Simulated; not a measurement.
# GaAs monolayer under uniaxial strain along a, the zigzag direction, with the width clamped, part 3 of 3

Aim: how do the optical modes of GaAs monolayer shift and split under this strain?

DFT PBEsol, scalar-relativistic, plane waves, PAW; PAW set soft_1.

So far, highest optical mode at the zone centre (no LO-TO term) (cm⁻¹): step 4 (modes at rest) 294; step 6 (strain 5 %) 275.

**7. A member of the series: uniaxial strain of -3 % along a, the zigzag direction, with the width clamped (continued)**

Relaxation path:

| step | energy less that of the first step (eV) | largest force component (eV/Å) |
| --- | --- | --- |
| 1 | 0.0000 | 0.1049 |
| 2 | -0.0006 | 0.0316 |
| 3 | -0.0007 | 0.0003 |
| 4 | -0.0007 | 0.0002 |

The run keeps the 2 symmetry operations that it works with, so distortions that break them were not tested.

The relaxed structure:

```cif
data_structure
_symmetry_space_group_name_H-M 'P 1'
_symmetry_Int_Tables_number 1
_cell_length_a 3.8712
_cell_length_b 3.9613
_cell_length_c 24.9000
_cell_angle_alpha 90.000
_cell_angle_beta 90.000
_cell_angle_gamma 119.250
_cell_volume 333.15
loop_
_atom_site_label
_atom_site_type_symbol
_atom_site_fract_x
_atom_site_fract_y
_atom_site_fract_z
_atom_site_occupancy
Ga1 Ga 0.33509 0.67018 0.41363 1
As2 As 0.66491 0.32982 0.38959 1
```

Numbers from this step:

```
gap on the k-mesh : 1.452 eV
area per atom     : 6.69 Å²
```

The largest force component left is 0.22 meV/Å.

**8. Modes of this member: uniaxial strain of -3 % along a, the zigzag direction, with the width clamped**

The zone-centre modes follow for uniaxial strain of -3 % along a, the zigzag direction, with the width clamped.

input.yaml reads:

```yaml
crystal:
  lattice:
    - [3.8711825736, 0.0, 0.0]
    - [-1.9355912868, 3.4562293313, 0.0]
    - [0.0, 0.0, 24.9]
  atoms:
    - { symbol: Ga, position: [0.3350910253, 0.6701820505, 0.4136264427] }
    - { symbol: As, position: [0.6649089747, 0.3298179495, 0.3895864087] }
  periodic: [true, true, false]
kpoints:
  mp_grid: { grid: [9, 9, 1] }
hamiltonian:
  xc: pbesol
  pseudopotentials: { kind: paw, paw: { folder: soft_1 }, xc_functional: pbe }
scf:
  occupations: { method: fixed }
output:
  eigenvalues: true
phonons:
  method: dfpt
```

Run with:

```bash
$ dft run input.yaml --threads 4 --pin off --max-ram 16384MiB --backend cpu --events-out ev --progress --plain --runs-dir out
```

Numbers of over 12 decimals in the logs are rounded to 6 here.

The log of the run:

```text
[...]
Crystal: 2 atoms, lattice volume = 333.154 Å³
Basis set: ecut = 420 eV, 6571 PW (Γ), exchange–correlation on 54×54×360 points (8 copies of the dense FFT grid, shifted against one another)
Bands: 18, of which v1, the nominal top of the filled ones, is band 14 counted from 1 (13 counted from 0)
Symmetry: 2 space group operations
k-points: 25 of 81 (time reversal used)
[...]
k-point 2: bands = [... 10 lower, -16.1347, -8.8130, -6.9137, -5.7907, -2.2557, -1.5088 (-1.5088°), 0.1182, 0.4447]
  k-point 24: bands = [... 10 lower, -15.2464, -10.4658, -7.6863, -6.0246, -2.6348, -0.0908 (-0.0908°), 0.2281, 1.2035]
  ° read free of the cell's end (the report's vacuum.weakly_bound_levels)
[...]
ASR residual: 8.344e-5 → 0.000e0 eV/Å²; symmetrization residual: 9.663e-6 eV/Å²
  ASR residual per site (eV/Å²): 8.34e-5 4.04e-5
  Γ frequencies (cm⁻¹): 0.00 0.00 0.00 148.25 304.66 306.25
[...]
[key lines of the parts left out:]
SCF converged after 11 iterations
Free energy (F): -8555.872564 eV
Fermi energy:    -5.037165 eV
```

It took 29 s on 4 threads of Arm Neoverse V1, shared host; peak memory 1 GiB.

Numbers from this step:

| Item | Value |
| --- | --- |
| sum-rule residual before enforcement | 8.34e-5 eV/Å² |
| highest optical mode at the zone centre (no LO-TO term) | 306.2 cm⁻¹ |
| lowest optical zone-centre mode | 148.2 cm⁻¹ |

Without the LO-TO term. Patterns of degenerate modes are one choice out of their space. Modes at Γ, with each element's share of the kinetic energy:

| mode | frequency (cm⁻¹) | symmetry | Ga % | As % |
| --- | --- | --- | --- | --- |
| 1 | 0.0 | acoustic | 48 | 52 |
| 2 | 0.0 | acoustic | 48 | 52 |
| 3 | 0.0 | acoustic | 48 | 52 |
| 4 | 148.2 | A' | 52 | 48 |
| 5 | 304.7 | A' | 52 | 48 |
| 6 | 306.2 | A'' | 52 | 48 |

The lowest optical mode is real, 148 cm⁻¹, and the highest lies at 306.2 cm⁻¹.

For the highest optical mode at the zone centre (no LO-TO term), step 4 gave 294 cm⁻¹; this run, with strain -3 %, gives 306 cm⁻¹ (+4 %).

**9. All members side by side**

The members are set side by side, also those not shown above.

Energies are extrapolated to zero smearing, and E0 is that at rest; the cell is clamped and the atoms are relaxed. State of the crystal along the series:

```
strain (%)  E - E0 (meV/atom)  gap on mesh (eV)
        -3              10.87             1.452
        -2              4.765             1.441
        -1              1.173             1.406
         0                  0             1.274
         1              1.147             1.143
         2              4.516             1.013
         3                 10            0.8857
         4               17.5            0.7621
         5              26.89            0.6434
```

Optical modes are counted from below at rest and tracked from member to member by their patterns, and modes that stay within 0.3 cm⁻¹ of each other stand once; labels, where given, are those at rest, then, where named, those of the strained cell; the cell is clamped and the atoms are relaxed. Optical modes along the series:

```csv
strain (%),optical mode 1 A1 to A' (cm⁻¹),optical mode 2 E to A'' single part (cm⁻¹),optical mode 3 E to A' single part (cm⁻¹)
-3,148.2,306.2,304.7
-2,145.1,302.5,301
-1,142.2,298.3,297.4
0,139.7,293.6,293.6
1,137.4,288.5,289.9
2,135.3,282.9,286.2
3,133.6,276.9,282.4
4,132.1,270.6,278.7
5,131,263.8,275.1
```

Value and slope at zero strain of a cubic (a lower polynomial where under five rows exist) through the rows within 2 % of rest. Slopes at rest:

```csv
mode,frequency (cm⁻¹),shift per percent of strain (cm⁻¹)
optical mode 1 A1 to A',139.7,-2.44
optical mode 2 E to A'' single part,293.6,-4.93
optical mode 3 E to A' single part,293.6,-3.74
```

**10. Results**

| Property | Result |
| --- | --- |
| members | 9 |
| highest optical mode at the zone centre (no LO-TO term), at rest | 293.6 cm⁻¹ |
| optical mode 1 A1 to A', shift per percent | -2.44 cm⁻¹ |
| optical mode 2 E to A'' single part, shift per percent | -4.93 cm⁻¹ |
| optical mode 3 E to A' single part, shift per percent | -3.74 cm⁻¹ |

**Reading.** The strain lowers the symmetry: the level at 293.6 cm⁻¹ splits, into 263.8 and 275.1 cm⁻¹ at +5 %. The fastest shift in the table of slopes is -4.9 cm⁻¹ for each percent (optical mode 2 E to A'' single part). The width is clamped, so the contraction across the strain that a free sheet shows is left out. These are harmonic frequencies at zero temperature: anharmonic shifts, linewidths and thermal expansion are left out. The starting cell was built on a prototype and not taken from a measurement. The PAW files were made for PBE; the program adapts parts of them to the functional of the run, but their partial waves stay those of PBE, an approximation that was not tested in this session. Only the zone centre was solved, so an instability at another wavevector cannot show here. In a sheet the LO-TO splitting vanishes at the zone centre, so no such term is missing here.

[Logs are printed without paths, hosts, clocks, repeated set-up lines and the standing remarks that a program may print on its own settings, such as how far it seeks lower states.]

[Hosts, paths, dates, database ids (printed as entryN), source tags and the programs' standing remarks are cut or masked in the printed files.]
